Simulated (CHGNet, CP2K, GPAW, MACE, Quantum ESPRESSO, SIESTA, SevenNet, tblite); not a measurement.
# tblite on H-capped Ge nanowire along [001] with a Si core (73 atoms): settings against a plane-wave reference

Aim: run H-capped Ge nanowire along [001] with a Si core (73 atoms) in tblite and see how near its forces come to a plane-wave reference.

Program: tblite 0.8.0. Level of theory: the method is named at each step. Results are calculated unless marked as measured.

### 1. The structure

The cell holds 73 atoms: 32 Ge, 13 Si and 28 H. Its edges and angles: a = 26.501 Å, b = 26.501 Å, c = 5.658 Å, α = 90.0°, β = 90.0°, γ = 90.0°. It derives from Ge (diamond-structure). Round section of size parameter 8.03 Å cut from diamond-structure Ge (a = 5.658 Å) along [001], 1 period, broken bonds capped with H, 12 Å of vacuum, Si core of radius 4.42 Å. Then every atom was moved at random, 0.05 Å r.m.s. a Cartesian component (hydrogen 0.6 of that). Regions: wire, 45 atoms (32 Ge and 13 Si); hydrogen, 28 atoms (28 H). Vacuum lies along a and b. The structure's axis is c.

The yardstick, on the same geometry:

- method: Kohn-Sham DFT, PBE, SSSP efficiency 1.3.0 pseudopotentials, plane waves (Quantum ESPRESSO 7.5); sssp-pbe-1.3.0-efficiency, cutoffs 60/480 Ry, Γ point
- r.m.s. force component: 0.8437 eV/Å
- longest force: 3.707 eV/Å
- gap (highest filled to lowest empty level): 1.62 eV
- time: 56 min on 1 thread of Arm Neoverse V1, shared host
- CPU time: 56 min

### 2. GFN1-xTB

Method: GFN1-xTB tight binding, diagonalisation.

The input, run.py:

```python
import numpy as np
from ase.io import read
from tblite.ase import TBLite

atoms = read("structure.xyz")
atoms.calc = TBLite(method="GFN1-xTB", electronic_temperature=580, accuracy=1.0, max_iterations=250, mixer_damping=0.4, verbosity=1)
energy = atoms.get_potential_energy()
forces = atoms.get_forces()
print(f"energy {energy:.6f} eV")
print("forces (eV/A)")
for i, (a, f) in enumerate(zip(atoms, forces)):
    print(f"{i:4d} {a.symbol:2s} {f[0]:10.5f} {f[1]:10.5f} {f[2]:10.5f}")
print("charges (e)")
print(np.array2string(atoms.get_charges(), precision=4, suppress_small=True, max_line_width=110, threshold=100000))
```

The input, structure.xyz:

```xyz
73
Lattice="26.50091 0.00000 0.00000 0.00000 26.50091 0.00000 0.00000 0.00000 5.65800" Properties=species:S:1:pos:R:3 pbc="T T T"
Ge 9.23159 7.30869 2.86538
Ge 7.28351 9.09061 5.65591
Ge 9.17011 9.18257 1.42316
Ge 9.27505 11.16589 2.81463
Ge 7.34208 11.24646 4.16910
Ge 7.24614 13.26609 5.60493
Si 9.25942 13.31247 1.31696
Ge 9.24802 15.26558 2.81819
Ge 7.15922 15.31647 4.20474
Ge 7.28749 17.19856 5.61443
Ge 9.19688 17.19962 1.53909
Ge 9.41948 19.33400 2.84450
Ge 13.26662 7.20666 2.87409
Ge 11.21678 7.24243 4.20180
Ge 11.21227 9.11711 5.56453
Si 13.23932 9.21808 1.41931
Si 13.29392 11.24010 2.82702
Si 11.25388 11.25202 4.18613
Si 11.31112 13.20832 0.06111
Si 13.29100 13.27272 1.36618
Si 13.21468 15.28652 2.84761
Si 11.25361 15.23590 4.36588
Ge 11.26209 17.24017 5.58728
Si 13.23959 17.28230 1.38021
Ge 13.26901 19.28551 2.92915
Ge 11.24619 19.31227 4.25238
Ge 17.24414 7.27662 2.90866
Ge 15.31938 7.20109 4.16282
Ge 15.23246 9.34051 5.60657
Ge 17.19088 9.21702 1.41931
Ge 17.28707 11.29469 2.76093
Si 15.40445 11.27084 4.27021
Si 15.32866 13.27113 5.64685
Si 17.17365 13.23349 1.34383
Ge 17.27886 15.26240 2.76835
Si 15.21523 15.27327 4.29414
Ge 15.26505 17.15616 0.01307
Ge 17.22480 17.26322 1.54407
Ge 17.24255 19.18268 2.73751
Ge 15.23246 19.15433 4.21883
Ge 19.29372 9.18283 0.02308
Ge 19.31890 11.29469 4.31445
Ge 19.30565 13.26132 0.00730
Ge 19.19222 15.28095 4.33771
Ge 19.21024 17.22586 0.09568
H 8.01812 7.17671 3.74746
H 9.25253 5.95528 1.90516
H 6.04936 9.29758 0.88163
H 7.23369 7.96723 4.76155
H 5.98099 11.22287 3.36408
H 6.00060 13.22819 0.84949
H 6.04989 15.26479 3.29731
H 7.21726 18.49949 4.84738
H 5.97225 17.22745 0.88253
H 7.93305 19.18984 3.70045
H 9.23053 20.44625 1.96632
[... 13 atom lines left out ...]
H 20.53741 13.24515 0.85492
H 20.52628 15.23034 3.36142
H 20.46851 17.25342 0.84378
H 19.21952 18.48306 4.73631
```

Launch:

```sh
$ OMP_NUM_THREADS=1 python run.py > output.txt
```

What it wrote:

```text
------------------------------------------------------------
  cycle        total energy    energy error   density error
------------------------------------------------------------
      1     -89.90966091894  -9.0201428E+01   3.7473088E-01
      2     -86.48798023808   3.4216807E+00   3.5338627E-01
      3     -76.01685488687   1.0471125E+01   3.6926038E-01
      4     -77.03861378325  -1.0217589E+00   3.1798485E-01
      5     -76.97893253901   5.9681244E-02   2.9165769E-01
      6      128.2421424722   2.0522108E+02   7.5243076E-01
      7     -91.82609374213  -2.2006824E+02   1.3857555E-01
      8     -92.31161256429  -4.8551882E-01   1.0011896E-01
      9     -92.86675336777  -5.5514080E-01   6.6897665E-02
     10     -92.89674225199  -2.9988884E-02   5.9547365E-02
     11     -92.90411037591  -7.3681239E-03   5.4569216E-02
     12     -92.91619056589  -1.2080190E-02   3.5843606E-02
     13     -92.93939910422  -2.3208538E-02   1.7384564E-02
     14     -92.93084075343   8.5583508E-03   1.2361468E-02
     15     -92.94212282134  -1.1282068E-02   7.6094263E-03
     16     -92.94628184657  -4.1590252E-03   7.4242002E-03
     17     -92.94895283224  -2.6709857E-03   3.9925911E-03
     18     -92.94926287730  -3.1004506E-04   2.8883181E-03
     19     -92.94939875508  -1.3587778E-04   2.1326662E-03
     20     -92.94955354097  -1.5478589E-04   1.8376005E-03
     21     -92.94986650424  -3.1296327E-04   1.3614798E-03
     22     -92.94996574119  -9.9236956E-05   1.2562240E-03
     23     -92.95007018756  -1.0444636E-04   1.1132894E-03
     24     -92.95022681260  -1.5662504E-04   8.5531854E-04
     25     -92.95038556517  -1.5875257E-04   4.7344654E-04
     26     -92.95043431742  -4.8752243E-05   2.8250413E-04
     27     -92.95044825320  -1.3935782E-05   1.8302635E-04
     28     -92.95045661872  -8.3655265E-06   8.6553968E-05
     29     -92.95045796986  -1.3511400E-06   3.8825435E-05
     30     -92.95045802028  -5.0418407E-08   2.2971668E-05
     31     -92.95045803147  -1.1188661E-08   9.9099056E-06
------------------------------------------------------------
energy -2529.310795 eV
forces (eV/A)
   0 Ge    0.42461   -1.43522   -0.65655
   1 Ge   -0.34385    2.53902    0.28754
   2 Ge    0.64671    0.09226   -0.44856
   3 Ge    0.30058    1.09423   -0.89035
   4 Ge   -0.94638   -0.60263    1.12988
   5 Ge    0.19714    0.07278   -0.53814
   6 Si    0.15111   -0.54841    0.49027
   7 Ge    0.12920   -1.23577    1.11564
   8 Ge    1.68226   -0.72345    0.82021
   9 Ge   -0.60385    0.17133    1.20569
  10 Ge    0.44696    1.48783   -1.21694
  11 Ge   -1.99867   -1.92951    0.76564
  12 Ge   -0.03803    0.68089   -0.00270
  13 Ge    0.19136   -0.94453   -0.55591
  14 Ge    0.28916    1.62910    1.04844
  15 Si   -0.17707    0.20575    0.03150
  16 Si    0.19663    0.21130   -0.07424
  17 Si    0.48693   -0.04686    0.53925
  18 Si   -0.30672   -0.00905   -0.55986
  19 Si    0.36524   -0.11733    0.69470
  20 Si   -0.01138   -0.18734   -0.14116
  21 Si    0.14501   -0.77517   -1.06401
  22 Ge   -0.29569    0.58535    0.91771
  23 Si   -0.04688   -0.12926    0.62329
[...]
65 H     0.00634   -0.68166   -0.25618
  66 H    -0.10654   -0.21365   -0.06699
  67 H     0.67180   -0.12157    0.41574
  68 H    -0.19719    0.01993    0.20432
  69 H     0.34629    0.04076    0.28062
  70 H    -0.65305    0.08560    0.46252
  71 H     0.77036    0.09063    0.46055
  72 H     0.51408   -1.00033    1.34292
charges (e)
[ 0.1043  0.0723 -0.0056 -0.1304  0.0581  0.0224  0.1187 -0.1562  0.0565  0.0978  0.0083  0.0953  0.0185
  0.0723 -0.1559  0.1208 -0.0143  0.0916 -0.0024  0.0062 -0.0157  0.0866 -0.1706  0.1129  0.0312  0.0838
  0.0794  0.0558 -0.1327 -0.0068 -0.1506  0.0845 -0.012   0.1174 -0.1326  0.0751 -0.1295 -0.0075  0.0885
  0.069   0.0834  0.0712  0.0116  0.0785  0.077  -0.0185 -0.0585 -0.04   -0.0027 -0.0401 -0.0325 -0.0225
 -0.0137 -0.0562 -0.0478 -0.0232 -0.0334 -0.039  -0.0467 -0.0351 -0.0437 -0.0159 -0.0311 -0.0291 -0.0189
 -0.0501 -0.0327 -0.0146 -0.045  -0.0244 -0.0559 -0.0272 -0.0277]
```

Banners, paths, timers and routine set-up lines are dropped from the logs unmarked, and long logs keep their key lines alone; longer cuts are marked.

Against the reference:

```
r.m.s. force component                  : 0.7143 eV/Å
r.m.s. difference of force components   : 297.7 meV/Å
longest difference of force vectors     : 1192 meV/Å
force difference over r.m.s. force      : 35.29 %
slope of forces against the reference's : 0.7961
correlation of force components         : 0.9404
```

Length of the force difference by element (eV/Å):

| element | atoms | mean | most |
| --- | --- | --- | --- |
| Ge | 32 | 0.44 | 0.83 |
| H | 28 | 0.55 | 1.2 |
| Si | 13 | 0.16 | 0.27 |

Local excerpt of 9 atoms (numbers count through the whole input) about Ge12, which bears the longest force; x, y, z are measured from there.

| atom | x | y | z | distance (Å) | bonds | Mulliken charge (e) | Fx | Fy | Fz (eV/Å) |
| --- | --- | --- | --- | --- | --- | --- | --- | --- | --- |
| Ge12 | 0.00 | 0.00 | 0.00 | 0.00 | 4 | 0.10 | -2.00 | -1.93 | 0.77 |
| H56 | -0.19 | 1.11 | -0.88 | 1.43 | 1 | -0.02 | -0.17 | 1.26 | -0.99 |
| H55 | -1.49 | -0.14 | 0.86 | 1.72 | 1 | -0.05 | 1.60 | 0.76 | -1.32 |
| Ge26 | 1.83 | -0.02 | 1.41 | 2.31 | 4 | 0.08 | 0.79 | -0.18 | 0.51 |
| Ge11 | -0.22 | -2.13 | -1.31 | 2.51 | 4 | 0.01 | 0.45 | 1.49 | -1.22 |
| H53 | -2.20 | -0.83 | 2.00 | 3.09 | 1 | -0.01 | -0.38 | -0.24 | 0.58 |
| H60 | 1.87 | 1.21 | 2.32 | 3.22 | 1 | -0.04 | -0.06 | -0.03 | 0.12 |
| Ge25 | 3.85 | -0.05 | 0.08 | 3.85 | 4 | 0.03 | -0.57 | -0.14 | -1.14 |
| Ge23 | 1.84 | -2.09 | 2.74 | 3.91 | 4 | -0.17 | -0.30 | 0.59 | 0.92 |

Atoms are counted from 1 here, from 0 in the log.

Forces lie 35 % from the reference's.

### 3. What came out

* force difference from the reference: tblite GFN1-xTB, 35 %

Tight binding differs by 35 % (tblite GFN1-xTB); it is another model, with fitted parameters of its own, and the xTB methods hold dispersion. Periodic xTB results under one method name differ between programs and library versions. The cell is under 6 Å thick along one periodic direction, so every atom has periodic images of itself close by, which move with it and show among its neighbours and in g(r). The electronic-structure runs sample only Γ, in a cell whose periodic width is 6 Å.

[Also dropped from logs without a mark: logging warnings of Python, and SIESTA's first energy breakdown and zero terms.]

[Logs are printed without paths, hosts, clocks, repeated set-up lines and the standing remarks that a program may print on its own settings, such as how far it seeks lower states.]

[Hosts, paths, dates, database ids (printed as entryN), source tags and the programs' standing remarks are cut or masked in the printed files.]
